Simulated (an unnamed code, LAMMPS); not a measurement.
# Amorphous polyisobutylene (as short chains C22H46) at 640 K (136 atoms) in motion, part 2 of 2

How do the atoms of amorphous polyisobutylene (as short chains C22H46) at 640 K (136 atoms) move, and what local order do they keep?

unnamed code; Kohn-Sham DFT, revPBE+D4, PAW (set soft_2), plane waves.

The cell: 44 C and 92 H. The network of contacts between molecules at the start is that of the classical potential that made the cell. The density was typed from a rule of thumb and may lie off the real one at this temperature. Only the Γ point is sampled, in a cell whose shortest periodic width is 11 Å.

So far. Step 3 (Single point at the start): The r.m.s. force component of 1.2 eV/Å and the pressure of 2.9 GPa set the starting point.

## (4) Dynamics at 640 K

A Nosé–Hoover thermostat steers the temperature while disturbing the dynamics little. The time step is 0.5 fs, short enough for the stretching of bonds to hydrogen.

Input file input.yaml:

```yaml
crystal:
  lattice:
    - [11.42893, 0.0, 0.0]
    - [0.0, 11.42893, 0.0]
    - [0.0, 0.0, 11.42893]
  atoms:
    [... the 136 atom lines of step 3 ...]
kpoints:
  mp_grid: { grid: [1, 1, 1] }
hamiltonian:
  xc: revpbe
  dispersion: d4
scf:
  occupations: { method: gaussian, width: 0.05 }
output:
  forces: true
  stress: true
md:
  timestep: 0.5
  n_steps: 580
  ensemble: nvt_nose_hoover
  temperature: 640
  initial_velocities: maxwell_boltzmann
  seed: 7463
```

The run is started by

```bash
$ dft run input.yaml --threads 4 --pin off --max-ram 8192MiB --backend cpu --events-out ev --progress --plain --runs-dir out
```

Numbers of over 12 decimals in the logs are rounded to 6 here.

The program printed:

```text
Warning: md: disabling space-group detection — thermal motion breaks the input geometry's symmetry, so no spatial operation reduces the k-mesh or symmetrises the density; time reversal is kept, so that k and −k are solved as one point where they differ and the mesh holds both, and exact exchange and, on two spinor components, a DFT+U term hold to it where the run has them: [...]
Warning: output.stress: scf.convergence.dr2_threshold = 1e-7 eV (the SCF's general default) is looser than the 1.08e-8 eV advised for a printed stress (1e-10 eV for each atom of the cell: 136, of which 108 are counted). What an SCF threshold leaves in a stress goes as its square root, and in the free energy as the threshold itself, and one threshold admits the most on a small cell: [...]
Engine: dft, aarch64-unknown-linux-gnu
Pseudopotentials: kind: paw
Pseudopotential: C, paw, valence charge 4, recommended cutoff 420 eV (normal), C.paw
Pseudopotential: H, paw, valence charge 1, recommended cutoff 420 eV (normal), H.paw
[... 5 lines on functional and potentials left out ...]
Crystal: 136 atoms, lattice volume = 1492.852 Å³
Basis set: ecut = 420 eV, 29039 PW (Γ), exchange–correlation on 160×160×160 points (8 copies of the dense FFT grid, shifted against one another)
Bands: 270, of which v1, the nominal top of the filled ones, is band 134 counted from 1 (133 counted from 0)
Symmetry: 1 space group operations
k-points: 1
[... 6 lines on functional and potentials left out ...]
Initial density: superposition of atomic densities (neutral atoms: chi_scale 0, normalization atom), corrected by the library's trained network
Initial wavefunctions: pseudopotential atomic-orbital guess
Functional: x = revpbe(κ = 1.245, μ = 0.219515), c = pbe(β = 0.066725)
SCF iter   1: F=—  HF=-12577.303537 eV  |F-HF|=—  |Δ(HF+E_count)|=         —  Δρ=5.95e-3  dr2=4.77e-1  ethr=1.77e-3  ⟨swp⟩=6.0  Hψ=1282  notcnv=0  defer=48
preconditioner: auto → Resta (q_TF=auto, 2.049 Å⁻¹)  ε∞=2.1  [insulator: Δε(μ)=5.238 eV  Ē_g=15.308 eV  σ=0.050 eV  W_gap=1.00  n_scr=202 (ndim 8)  ℏωp=15.7 eV  f_vac=0.347  D(μ)=0.00/eV (n_scr^D=0)  ε∞_Penn≈2.1]
SCF iter   2: F=—  HF=-12577.288309 eV  |F-HF|=—  |Δ(HF+E_count)|=   1.52e-2  Δρ=2.35e-3  dr2=1.01e-1  ethr=1.78e-4  ⟨swp⟩=3.0  Hψ=451  notcnv=0  defer=130
SCF iter   3: F=—  HF=-12577.317993 eV  |F-HF|=—  |Δ(HF+E_count)|=   2.97e-2  Δρ=8.55e-4  dr2=1.45e-2  ethr=3.75e-5  ⟨swp⟩=3.0  Hψ=268  notcnv=0  defer=130
SCF iter   4: F=—  HF=-12577.321560 eV  |F-HF|=—  |Δ(HF+E_count)|=   3.57e-3  Δρ=2.21e-4  dr2=1.08e-3  ethr=5.42e-6  ⟨swp⟩=3.0  Hψ=242  notcnv=0  defer=130
SCF iter   5: F=—  HF=-12577.319921 eV  |F-HF|=—  |Δ(HF+E_count)|=   1.64e-3  Δρ=9.47e-5  dr2=1.84e-4  ethr=4.05e-7  ⟨swp⟩=2.0  Hψ=280  notcnv=0  defer=130
[...]
md step    34: t =    17.00 fs  T =   573.5 K  F+E_penalty+E_count = -12576.14948462 eV  E_kin = 10.007564 eV  conserved = -12566.13721560 eV  P_inst = -2.7259 GPa  (4 SCF iters, 3 dispersion substeps)
[...]
md step   454: t =   227.00 fs  T =   661.8 K  F+E_penalty+E_count = -12576.57395156 eV  E_kin = 11.547929 eV  conserved = -12566.13239923 eV  P_inst = 1.3871 GPa  (4 SCF iters, 3 dispersion substeps)
md step   459: t =   229.50 fs  T =   718.6 K  F+E_penalty+E_count = -12577.55048229 eV  E_kin = 12.539562 eV  conserved = -12566.15107236 eV  P_inst = 0.4658 GPa  (4 SCF iters, 3 dispersion substeps)
md step   464: t =   232.00 fs  T =   655.6 K  F+E_penalty+E_count = -12576.39709874 eV  E_kin = 11.440859 eV  conserved = -12566.12891701 eV  P_inst = -0.2232 GPa  (4 SCF iters, 3 dispersion substeps)
md step   469: t =   234.50 fs  T =   714.3 K  F+E_penalty+E_count = -12577.41168688 eV  E_kin = 12.465120 eV  conserved = -12566.15138457 eV  P_inst = 0.2640 GPa  (4 SCF iters, 3 dispersion substeps)
[...]
Step cancelled. What follows is not a result of the run: it is the report of the last solve that finished, which converged after 4 SCF iterations.
Free energy (F): -12577.411687 eV
Harris-Foulkes:  -12577.411687 eV  (|F-HF|=1.81e-8)
Internal energy: -12577.411687 eV  (E = F + TS)
E sigma→0 (E₀):  -12577.411687 eV
Fermi energy:    0.221699 eV
--- Per-component energies (eV) ---
  E_band       = -2046.544961
  E_kinetic    = 5290.108779
  E_local      = -22093.444782  (includes V_loc(G=0)·N_el)
  E_nonlocal   = 1317.269657
  E_hartree    = 8747.742134
  E_xc         = -2969.503206
  E_vxc        = -3709.738502  (∫ρ·V_xc dr)
  E_paw        = -4456.618318  (= ΣΔE_a)
  E_vpaw       = -346.096440  (= ΣTr[D̂ρ^β])
  E_aug_tail   = -0.126676  (compensation charges beyond the density's cutoff)
  E_ewald      = 1602.616106
  E_disp       = -14.942011  (pairwise vdW)
  E_core_change = -0.513370  (= ΣΔE_core)
  E_smearing   = -0.000000  (= −TS)
  E_closure    = 0.000000  (closes the sum)
  Σ components = -12577.411687   (vs F -12577.411687, Δ=0.00e0)
--- Forces (eV/Å), atoms counted from 1 ---
  atom   1  C     -1.36784646     1.26911272     1.64387558
  atom   2  C     -1.92598044    -0.01847483     0.18585487
  atom   3  C     -0.16930197    -1.05016094    -0.13762172
  atom   4  C     -0.82858589    -2.67180485    -0.17562664
  atom   5  C      0.89754859     0.91429044    -1.22289044
  atom   6  C      1.45013483    -1.42405625    -2.88609717
  atom   7  C     -1.48482830     0.67682631     1.26400304
  atom   8  C     -0.30785413     0.05040613    -1.30836470
[...]
atom  13  C     -0.21714674    -0.41412023     0.38569508
  atom  14  C      0.54673790     0.95038485    -0.07367762
[...]
atom 135  H     -0.84223769    -0.76260856     1.09947161
  atom 136  H      1.49366553     0.18987563    -0.26904168
  max |Σ_I F_I| component: 3.54e-5 eV/Å
--- Stress (GPa, compression-positive) ---
       -0.337661      -1.130330      -0.185698
       -1.130330      -1.558669       0.462005
       -0.185698       0.462006      -0.007172
  P = ⅓ Tr σ = -0.6345 GPa (-6.345 kbar)
End of that report.
Error: SIGTERM received: cancelled by the caller after 1 completed SCF iterations
```

The job ended after 44 min (4 threads of Arm Neoverse V2, shared host; peak memory 1.6 GiB).

The run stopped at its limit before the end that the input asks for; the steps made so far are sound.

The trajectory, sampled:

```csv
time (fs),T (K),potential (meV/atom),conserved (meV/atom)
0.0,640,0.0,0.00
15.5,581,7.6,0.07
31.5,629,1.4,-0.01
47.0,671,-3.9,-0.05
62.5,597,5.9,0.08
78.0,646,-0.3,0.04
94.0,673,-3.6,0.02
109.5,632,1.9,0.09
125.0,621,3.7,0.06
140.5,643,1.4,0.02
156.5,684,-3.2,-0.04
172.0,608,7.4,0.08
187.5,607,8.8,0.14
203.0,692,-0.7,0.07
219.0,696,0.2,0.00
234.5,714,-0.7,0.00
```

Mean square displacement from the first frame to the last: C 0.44 Å², H 0.93 Å².

The mean square displacement by time lag:

```csv
time lag (fs),C (Å²),H (Å²)
0.5,3.4e-5,4.1e-4
5.0,0.00309,0.0320
10.0,0.0102,0.0807
15.0,0.0186,0.128
20.0,0.0260,0.154
24.5,0.0321,0.183
29.5,0.0394,0.238
34.5,0.0476,0.294
39.5,0.0568,0.347
44.0,0.0649,0.379
49.0,0.0739,0.427
54.0,0.0822,0.475
59.0,0.0900,0.516
63.5,0.0966,0.535
68.5,0.104,0.546
73.5,0.111,0.573
78.5,0.118,0.605
83.0,0.125,0.637
88.0,0.134,0.655
93.0,0.143,0.674
98.0,0.153,0.698
102.5,0.163,0.727
107.5,0.174,0.759
112.5,0.185,0.781
117.5,0.196,0.808
```

The drift taken off is the plain mean over atoms, not the centre of mass, so with hydrogen in the cell the heavy atoms' values at short lags are too large.

Over the second half of 234 fs the temperature averages 654 K with swings of 37 K r.m.s. The conserved energy stays within 0.20 meV/atom. From first frame to last H has the largest mean square displacement, 0.93 Å² at the end; the farthest move is 2.13 Å. The run spans 0.23 ps, too short for its means to be equilibrium values.

## (5) Local order late in the run

The g(r) is a mean over the second half; what follows it is taken at the last frame.

Bonds before and after, by the cutoffs listed below:

```csv
pair,bonds before,bonds after,mean before (Å),mean after (Å),spread before (Å),spread after (Å)
H-C,92,92,1.093,1.111,0.043,0.040
C-C,42,42,1.532,1.555,0.042,0.054
```

Density 0.691 g/cm³, 10.98 Å³ an atom.

Mean of 14 frames. g(r), total and by pair (bins of 0.2 Å):

```csv
r (Å),total,H-H,H-C,C-C
0.90,0.02,0.00,0.04,0.00
1.10,4.73,0.00,10.80,0.00
1.30,0.10,0.00,0.22,0.00
1.50,0.90,0.12,0.00,8.00
1.70,1.34,2.36,0.00,2.55
1.90,0.79,1.65,0.08,0.00
2.10,1.17,0.73,1.91,0.00
2.30,1.24,1.05,1.64,0.44
2.50,1.42,1.06,1.27,3.62
2.70,1.44,1.02,1.74,2.10
2.90,1.11,0.91,1.48,0.39
3.10,0.93,0.84,1.06,0.74
3.30,0.93,0.81,1.00,1.17
3.50,1.25,1.23,1.37,0.93
3.70,0.97,1.38,0.67,0.48
3.90,0.90,1.21,0.60,0.79
4.10,0.91,1.02,0.87,0.58
4.30,0.93,0.96,1.01,0.45
4.50,0.93,0.87,1.00,0.84
4.70,0.92,0.90,0.92,0.98
4.90,0.95,0.94,0.96,0.96
5.10,0.96,1.02,0.93,0.81
5.30,0.92,0.99,0.91,0.69
5.50,0.94,0.96,0.95,0.83
```

Bonds by pair of elements; cutoffs follow the first minimum of g(r), held within bounds set by covalent radii, and pairs that aren't listed don't count as bonded:

```csv
pair A-B,cutoff (Å),bonds,mean length (Å),spread (Å),shortest (Å),B about A,A about B
H-C,1.34,92,1.11,0.04,1.02,1,2.09
C-C,1.85,42,1.55,0.054,1.45,1.91,1.91
```

How many atoms have how many bonded neighbours:

```csv
element,mean,1,4
C,4,0,44
H,1,92,0
```

Bond angles, per cent of each kind in bins of 5°:

```csv
angle (°),C-C-H,H-C-H,C-C-C
90–95,2.7,4.9,0.0
95–100,8.0,11.0,2.9
100–105,16.1,23.2,12.9
105–110,28.6,25.6,34.3
110–115,29.5,26.8,27.1
115–120,9.8,3.7,10.0
120–125,3.6,4.9,0.0
125–130,1.8,0.0,8.6
130–135,0.0,0.0,4.3
```

Bond angles (no mean is given where the spread exceeds 20°):

```csv
angle,count,mean (°),spread (°)
C-C-H,112,109,6.9
H-C-H,82,107,6.9
C-C-C,70,112,8.1
```

Counting bonds as in the table, all C atoms have 4 and all H atoms have 1 bonded neighbour. The C-C-H angle averages 109° with a spread of 7°.

## (6) Outcome

| Quantity | Value |
| --- | --- |
| mean temperature, second half | 653.7 K |
| temperature swing, second half | 36.55 K |
| mean pressure, second half | 0.1983 GPa |
| slope of the conserved energy against time, by least squares | 0.1675 meV/atom/ps |
| wall time of the 2 DFT runs | 44 min |

In words: Over the second half of 234 fs the temperature averages 654 K with swings of 37 K r.m.s. The conserved energy stays within 0.20 meV/atom. The run spans 0.23 ps, too short for its means to be equilibrium values. Counting bonds as in the table, all C atoms have 4 and all H atoms have 1 bonded neighbour.

Caveats: The force components of 1.2 eV/Å r.m.s. reflect the temperature of the frame as well as the gap between the generating potential and DFT, above all in bond lengths inside molecules. The network of contacts between molecules at the start is that of the classical potential that made the cell; DFT moved the atoms only locally, and no bond changed. The pressure of 2.9 GPa is that of one thermal frame at a volume set beforehand, without the kinetic term and with the strain of bonds inside molecules.

[Logs are printed without paths, hosts, clocks, repeated set-up lines and the standing remarks that a program may print on its own settings, such as how far it seeks lower states.]

[Hosts, paths, dates, database ids (printed as entryN), source tags and the programs' standing remarks are cut or masked in the printed files.]
